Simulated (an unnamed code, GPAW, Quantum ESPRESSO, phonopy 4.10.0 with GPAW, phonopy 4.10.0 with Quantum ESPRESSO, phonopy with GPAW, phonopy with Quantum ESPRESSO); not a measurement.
# NaSnH3 (Pm-3m): frozen phonons in the unit cell

Is this structure of NaSnH3 (Pm-3m) stable at the zone centre, and do the programs agree?

Method: DFT LDA, scalar-relativistic, plane waves, JTH PAW pseudopotentials (first level), in Quantum ESPRESSO 7.5.

Most raw output is cut from this account.

The structure was built from a prototype and need not be the compound's stable phase.

**1. Starting point**

Symmetry: Pm-3m, No. 221, cubic system. The conventional cell has a = 4.802 Å, b = 4.802 Å, c = 4.802 Å, α = 90.00°, β = 90.00°, γ = 90.00°. Nearest to Na lie 12 H at 3.40 Å. Nearest to Sn lie 6 H at 2.40 Å. Nearest to H lie 2 Sn at 2.40 Å. Farther neighbours are not listed.

Structure file:

```cif
data_structure
_symmetry_space_group_name_H-M 'Pm-3m'
_symmetry_Int_Tables_number 221
_cell_length_a 4.8020
_cell_length_b 4.8020
_cell_length_c 4.8020
_cell_angle_alpha 90.000
_cell_angle_beta 90.000
_cell_angle_gamma 90.000
_cell_volume 110.73
loop_
_atom_site_label
_atom_site_type_symbol
_atom_site_symmetry_multiplicity
_atom_site_Wyckoff_symbol
_atom_site_fract_x
_atom_site_fract_y
_atom_site_fract_z
_atom_site_occupancy
Na1 Na 1 a 0.00000 0.00000 0.00000 1
Sn1 Sn 1 b 0.50000 0.50000 0.50000 1
H1 H 3 c 0.50000 0.50000 0.00000 1
```

**2. A first look**

A cheap run with smearing and empty bands tells whether the crystal has a gap, which sets the smearing width and the k meshes later on.

This step: DFT LDA, scalar-relativistic, plane waves, PAW; PAW set soft_1 (unnamed code).

Contents of input.yaml:

```yaml
crystal:
  lattice:
    - [4.802, 0.0, 0.0]
    - [0.0, 4.802, 0.0]
    - [0.0, 0.0, 4.802]
  atoms:
    - { symbol: Na, position: [0.0, 0.0, 0.0] }
    - { symbol: Sn, position: [0.5, 0.5, 0.5] }
    - { symbol: H, position: [0.5, 0.5, 0.0] }
    - { symbol: H, position: [0.5, 0.0, 0.5] }
    - { symbol: H, position: [0.0, 0.5, 0.5] }
kpoints:
  mp_grid: { grid: [4, 4, 4] }
hamiltonian:
  xc: lda
  pseudopotentials: { kind: paw, paw: { folder: soft_1 }, xc_functional: pbe }
scf:
  occupations: { method: gaussian, width: 0.1 }
output:
  forces: true
  stress: true
  eigenvalues: true
```

On the command line:

```sh
dft run input.yaml --threads 4 --pin off --max-ram 9216MiB --backend cpu --events-out ev --progress --plain --runs-dir out
```

Wall time 2.3 s (4 threads of Intel Xeon at 2.50GHz (Skylake/Cascade Lake), shared host); peak memory 0.34 GiB; 3.5 s of CPU time.

Numbers from this step:

- pressure: -5.886 GPa
- volume per atom: 22.15 Å³
- gap on the k-mesh: 0.09112 eV

A gap of 0.091 eV on this mesh is too small to trust, so smearing is kept; the start stands at -5.9 GPa.

**3. Relaxing the cell, Quantum ESPRESSO LDA**

A level has its own equilibrium cell, which is sought here; levels that aren't relaxed below take the first one's cell. Plane waves with JTH PAW potentials: the basis doesn't move with the atoms and converges with the cutoff.

This step: DFT LDA, scalar-relativistic, plane waves, JTH PAW pseudopotentials (Quantum ESPRESSO 7.5).

Contents of relax.py:

```python
import os
import numpy as np
from ase.io import read, write
from ase.calculators.espresso import Espresso, EspressoProfile
from ase.constraints import FixSymmetry
from ase.optimize import BFGS
from ase.filters import FrechetCellFilter

def calculator(label):
    return Espresso(profile=EspressoProfile(command='mpirun -n 4 pw.x -nk 4', pseudo_dir=os.path.abspath('pseudo')), directory=label,
                    pseudopotentials={'Na': 'Na.upf', 'Sn': 'Sn.upf', 'H': 'H.upf'}, kpts=(6, 6, 6),
                    input_data=dict(ecutwfc=68.0, ecutrho=340.0, occupations='smearing', smearing='fd', degauss=0.00735, conv_thr=1e-10,
                                    mixing_beta=0.7, electron_maxstep=200, tprnfor=True, tstress=True))

atoms = read('POSCAR')
atoms.set_constraint(FixSymmetry(atoms, symprec=1e-3))
atoms.calc = calculator('relax')
opt = BFGS(FrechetCellFilter(atoms), trajectory='relax.traj')
if not opt.run(fmax=0.002, steps=80):
    raise RuntimeError('relaxation not converged')
print('cell', atoms.cell.cellpar().round(4), 'volume per atom', round(atoms.get_volume() / len(atoms), 4))
```

Contents of POSCAR:

```
Na Sn H 
 1.0000000000000000
     4.8019999999999996    0.0000000000000000    0.0000000000000000
     0.0000000000000000    4.8019999999999996    0.0000000000000000
     0.0000000000000000    0.0000000000000000    4.8019999999999996
 Na  Sn  H  
   1   1   3
Direct
  0.0000000000000000  0.0000000000000000  0.0000000000000000
  0.5000000000000000  0.5000000000000000  0.5000000000000000
  0.5000000000000000  0.5000000000000000  0.0000000000000000
  0.5000000000000000  0.0000000000000000  0.5000000000000000
  0.0000000000000000  0.5000000000000000  0.5000000000000000
```

On the command line:

```sh
python relax.py
```

The steps of the relaxation:

```
step  energy less that of the first step (eV)  volume (Å³)
   1                                   0.0000       110.73
   2                                  -0.0339       109.89
   3                                  -0.5115        97.46
   4                                  -0.8683        86.44
   5                                  -1.0646        76.66
   6                                  -1.0916        71.42
   7                                  -1.0921        71.95
```

```
     cell as run  before  after   change
           a (Å)   4.802  4.159  -13.4 %
           b (Å)   4.802  4.159  -13.4 %
           c (Å)   4.802  4.159  -13.4 %
volume (Å³/atom)   22.15  14.39  -35.0 %
```

The relaxed structure:

```xyz
5
Lattice="4.1592 0.0000 0.0000 0.0000 4.1592 0.0000 0.0000 0.0000 4.1592" Properties=species:S:1:pos:R:3 pbc="T T T"
Na    0.0000    0.0000    0.0000
Sn    2.0796    2.0796    2.0796
H     2.0796    2.0796    0.0000
H     2.0796    0.0000    2.0796
H     0.0000    2.0796    2.0796
```

Worked out from the results:

```
volume per atom : 14.39 Å³
```

The cutoff is raised for this step, since the stress converges more slowly than the forces and a low one would shrink the cell.

**4. Displaced cells, Quantum ESPRESSO LDA (own cell)**

At the zone centre all cells move alike, so single atoms of the unit cell are moved, by 0.02 Å along the few directions that symmetry leaves unlike.

Contents of forces.py:

```python
import os
import numpy as np
from ase.io import read, write
from ase.calculators.espresso import Espresso, EspressoProfile
from glob import glob

def calculator(label):
    return Espresso(profile=EspressoProfile(command='mpirun -n 4 pw.x -nk 4', pseudo_dir=os.path.abspath('pseudo')), directory=label,
                    pseudopotentials={'Na': 'Na.upf', 'Sn': 'Sn.upf', 'H': 'H.upf'}, kpts=(6, 6, 6),
                    input_data=dict(ecutwfc=50.0, ecutrho=250.0, occupations='smearing', smearing='fd', degauss=0.00735, conv_thr=1e-10,
                                    mixing_beta=0.7, electron_maxstep=200, tprnfor=True, tstress=False))

forces = []
for name in sorted(glob('POSCAR-*')):
    atoms = read(name, format='vasp')
    atoms.calc = calculator(name.replace('POSCAR', 'disp'))
    forces.append(atoms.get_forces())
    print(name, 'energy', round(atoms.get_potential_energy(), 6), 'eV  largest force', round(float(abs(forces[-1]).max()), 5), 'eV/A', flush=True)
np.save('forces.npy', np.array(forces))
```

Contents of POSCAR:

```
Na Sn H 
 1.0000000000000000
     4.1591679999999984    0.0000000000000000    0.0000000000000000
     0.0000000000000000    4.1591679999999984    0.0000000000000000
     0.0000000000000000    0.0000000000000000    4.1591679999999984
 Na  Sn  H  
   1   1   3
Direct
  0.0000000000000000  0.0000000000000000  0.0000000000000000
  0.5000000000000000  0.5000000000000000  0.5000000000000000
  0.5000000000000000  0.5000000000000000  0.0000000000000000
  0.5000000000000000  0.0000000000000000  0.5000000000000000
  0.0000000000000000  0.5000000000000000  0.5000000000000000
```

Contents of displace.py:

```python
import phonopy
from phonopy.interface.calculator import read_crystal_structure, write_supercells_with_displacements

cell, info = read_crystal_structure('POSCAR', interface_mode='vasp')
ph = phonopy.Phonopy(cell, supercell_matrix=[1, 1, 1], primitive_matrix='P')
ph.generate_displacements(distance=0.02)
write_supercells_with_displacements('vasp', ph.supercell, ph.supercells_with_displacements)
ph.save('phonopy_disp.yaml')
print(len(ph.supercells_with_displacements), 'displaced supercells of', len(ph.supercell), 'atoms')
```

On the command line:

```sh
python displace.py
python forces.py
```

The largest force components lie between 0.013 and 0.051 eV/Å. The forces are taken at 50 Ry, well under the cutoff of the relaxation, so they carry a larger basis error.

**5. From forces to phonons, Quantum ESPRESSO LDA (own cell)**

Forces over shifts give the constants, symmetry fills in the rest, and the drift of the forces is removed so that the acoustic modes vanish at Γ.

Contents of phonons.py:

```python
import numpy as np
import phonopy

ph = phonopy.load('phonopy_disp.yaml', produce_fc=False, is_nac=False)
f = np.load('forces.npy')
ph.forces = f - f.mean(axis=1, keepdims=True)
ph.produce_force_constants()
ph.symmetrize_force_constants()
ph.run_qpoints([[0, 0, 0]])
print('THz', np.round(ph.qpoints.frequencies[0], 3))
ph.set_irreps([0, 0, 0], degeneracy_tolerance=0.05)
ph.show_irreps()
```

On the command line:

```sh
python phonons.py
```

Numbers from this step:

- highest optical zone-centre mode (no LO-TO term): 439.2 cm⁻¹
- lowest optical zone-centre mode: -828.3 cm⁻¹

No LO-TO term; unit eigenvectors of the mass-weighted matrix. Modes at Γ, with each element's share of the kinetic energy (negative means imaginary):

```
mode  frequency (cm⁻¹)  symmetry  Na %  Sn %  H %
   1            -828.3       T1u     0     1   99
   2            -828.3       T1u     0     1   99
   3            -828.3       T1u     0     1   99
   4             -56.4       T1u    83    14    3
   5             -56.4       T1u    83    14    3
   6             -56.4       T1u    83    14    3
   7               0.0       T1u    16    82    2
   8               0.0       T1u    16    82    2
   9               0.0       T1u    16    82    2
  10             378.6       T2u     0     0  100
  11             378.6       T2u     0     0  100
  12             378.6       T2u     0     0  100
  13             439.2       T1u     1     3   96
  14             439.2       T1u     1     3   96
  15             439.2       T1u     1     3   96
```

Displacements in mode 2 (-828.3 cm⁻¹), the largest set to 1:
```
Na1  0.00  0.00  0.00
Sn2  0.00  0.00 -0.01
H3   0.00  0.01  1.00
H4   0.00  0.31  0.02
H5   0.00  0.01  0.02
```

Displacements in mode 6 (-56.4 cm⁻¹), the largest set to 1:
```
Na1  0.00  0.00  1.00
Sn2  0.00  0.00 -0.18
H3   0.00  0.00 -0.08
H4   0.00  0.00 -0.65
H5   0.00  0.00 -0.65
```

The lowest optical mode at Γ is imaginary, 828i cm⁻¹.

**6. The level's own cell, GPAW LDA**

A level has its own equilibrium cell, which is sought here; levels that aren't relaxed below take the first one's cell. Plane waves don't move with the atoms and converge with the cutoff; the PAW setups add fixed atomic parts.

This step: DFT LDA, scalar-relativistic, plane waves, GPAW PAW setups (GPAW 26.7.0).

Contents of relax.py:

```python
import os
import numpy as np
from ase.io import read, write
from gpaw import GPAW, PW, FermiDirac
from ase.constraints import FixSymmetry
from ase.optimize import BFGS
from ase.filters import FrechetCellFilter

def calculator(label):
    return GPAW(mode=PW(850), xc='LDA', kpts={'size': (8, 8, 8), 'gamma': True}, occupations=FermiDirac(0.1),
                convergence={'forces': 1e-4, 'density': 1e-7}, maxiter=200, txt=label + '.txt')

atoms = read('POSCAR')
atoms.set_constraint(FixSymmetry(atoms, symprec=1e-3))
atoms.calc = calculator('relax')
opt = BFGS(FrechetCellFilter(atoms), trajectory='relax.traj')
if not opt.run(fmax=0.002, steps=80):
    raise RuntimeError('relaxation not converged')
print('cell', atoms.cell.cellpar().round(4), 'volume per atom', round(atoms.get_volume() / len(atoms), 4))
```

POSCAR is that of step 4.

On the command line:

```sh
mpirun -n 4 gpaw python relax.py
```

Relaxation path:

| step | energy less that of the first step (eV) | volume (Å³) |
| --- | --- | --- |
| 1 | 0.0000 | 71.95 |
| 2 | 0.0000 | 71.93 |
| 3 | -0.0005 | 71.32 |

| conventional cell, symmetrised | before | after | change |
| --- | --- | --- | --- |
| a (Å) | 4.159 | 4.147 | -0.3 % |
| b (Å) | 4.159 | 4.147 | -0.3 % |
| c (Å) | 4.159 | 4.147 | -0.3 % |
| volume (Å³/atom) | 14.39 | 14.26 | -0.9 % |

The relaxed structure:

```
CELL_PARAMETERS angstrom
4.14705 0.00000 0.00000
0.00000 4.14705 0.00000
0.00000 0.00000 4.14705
ATOMIC_POSITIONS crystal
Na 0.00000 0.00000 0.00000
Sn 0.50000 0.50000 0.50000
H 0.50000 0.50000 0.00000
H 0.50000 0.00000 0.50000
H 0.00000 0.50000 0.50000
```

Worked out from the results:

| Item | Value |
| --- | --- |
| volume per atom | 14.26 Å³ |

Its volume is 0.9 % below that of the first level. The cutoff is raised for this step, since the stress converges more slowly than the forces and a low one would shrink the cell.

**7. Forces on displaced atoms, GPAW LDA (own cell)**

Contents of forces.py:

```python
import os
import numpy as np
from ase.io import read, write
from gpaw import GPAW, PW, FermiDirac
from glob import glob
from ase.parallel import parprint, world

def calculator(label):
    return GPAW(mode=PW(650), xc='LDA', kpts={'size': (8, 8, 8), 'gamma': True}, occupations=FermiDirac(0.1),
                convergence={'forces': 1e-4, 'density': 1e-7}, maxiter=200, txt=label + '.txt')

forces = []
for name in sorted(glob('POSCAR-*')):
    atoms = read(name, format='vasp')
    atoms.calc = calculator(name.replace('POSCAR', 'disp'))
    forces.append(atoms.get_forces())
    parprint(name, 'energy', round(atoms.get_potential_energy(), 6), 'eV  largest force', round(float(abs(forces[-1]).max()), 5), 'eV/A', flush=True)
if world.rank == 0:
    np.save('forces.npy', np.array(forces))
```

Contents of POSCAR:

```
Na Sn H 
 1.0000000000000000
     4.1470499000000016    0.0000000000000000    0.0000000000000000
     0.0000000000000000    4.1470499000000016    0.0000000000000000
     0.0000000000000000    0.0000000000000000    4.1470499000000016
 Na  Sn  H  
   1   1   3
Direct
  0.0000000000000000  0.0000000000000000  0.0000000000000000
  0.5000000000000000  0.5000000000000000  0.5000000000000000
  0.5000000000000000  0.5000000000000000  0.0000000000000000
  0.5000000000000000  0.0000000000000000  0.5000000000000000
  0.0000000000000000  0.5000000000000000  0.5000000000000000
```

displace.py is that of step 4.

On the command line:

```sh
python displace.py
mpirun -n 4 gpaw python forces.py
```

Worked out from the results:

* net force left over, by displaced cell: 0, 0, 0 eV/Å

The largest force components lie between 0.014 and 0.037 eV/Å. The forces are taken at 650 eV, well under the cutoff of the relaxation, so they carry a larger basis error.

**8. Force constants by phonopy, GPAW LDA (own cell)**

phonons.py is that of step 5.

On the command line:

```sh
python phonons.py
```

Worked out from the results:

```
highest optical zone-centre mode (no LO-TO term) : 451.4 cm⁻¹
lowest optical zone-centre mode                  : -716.8 cm⁻¹
```

No LO-TO term; unit eigenvectors of the mass-weighted matrix. Modes at Γ, with each element's share of the kinetic energy (negative means imaginary):

```csv
mode,frequency (cm⁻¹),symmetry,Na %,Sn %,H %
1,-716.8,T1u,0,1,99
2,-716.8,T1u,0,1,99
3,-716.8,T1u,0,1,99
4,-53.1,T1u,83,14,3
5,-53.1,T1u,83,14,3
6,-53.1,T1u,83,14,3
7,0.0,T1u,16,82,2
8,0.0,T1u,16,82,2
9,0.0,T1u,16,82,2
10,429.1,T2u,0,0,100
11,429.1,T2u,0,0,100
12,429.1,T2u,0,0,100
13,451.4,T1u,1,3,96
14,451.4,T1u,1,3,96
15,451.4,T1u,1,3,96
```

Displacements in mode 1 (-716.8 cm⁻¹), the largest set to 1:
```
Na1  0.00  0.00  0.00
Sn2  0.00  0.00 -0.01
H3   0.00  0.00  1.00
H4   0.00 -0.05  0.03
H5   0.00  0.00  0.03
```

Displacements in mode 11 (429.1 cm⁻¹), the largest set to 1:
```
Na1  0.00  0.00  0.00
Sn2  0.00  0.00  0.00
H3  -0.05  1.00  0.00
H4   0.05  0.00 -0.50
H5   0.00 -1.00  0.50
```

The highest optical mode goes from 439 cm⁻¹ in the first level to 451 cm⁻¹, in a cell 0.9 % smaller, which alone would push it that way.

**9. Side by side: Quantum ESPRESSO LDA JTH PAW 50 (own cell) and GPAW LDA 650 (own cell)**

Both runs label their modes, so like is set beside like.

Worked out from the results:

- root-mean-square difference: 61.52 cm⁻¹
- largest difference: 111.5 cm⁻¹

Optical modes, paired by symmetry label. Frequencies side by side, by row:

```csv
q (reciprocal lattice),mode,Quantum ESPRESSO LDA JTH PAW 50 (own cell) (cm⁻¹),GPAW LDA 650 (own cell) (cm⁻¹)
0 0 0,1,-828.3,-716.8
0 0 0,2,-828.3,-716.8
0 0 0,3,-828.3,-716.8
0 0 0,4,-56.44,-53.07
0 0 0,5,-56.44,-53.07
0 0 0,6,-56.44,-53.07
0 0 0,10,378.6,429.1
0 0 0,11,378.6,429.1
0 0 0,12,378.6,429.1
0 0 0,13,439.2,451.4
0 0 0,14,439.2,451.4
0 0 0,15,439.2,451.4
```

The largest difference on the solved modes is 111.5 cm⁻¹, 13 % of the first level's largest frequency in size, on a mode that goes from 828i to 717i cm⁻¹.

(Part 1 of 2 ends here.)

[Host names and launcher messages were left out of these logs when they were recorded.]

[Logs are printed without paths, hosts, clocks, repeated set-up lines and the standing remarks that a program may print on its own settings, such as how far it seeks lower states.]

[Hosts, paths, dates, database ids (printed as entryN), source tags and the programs' standing remarks are cut or masked in the printed files.]
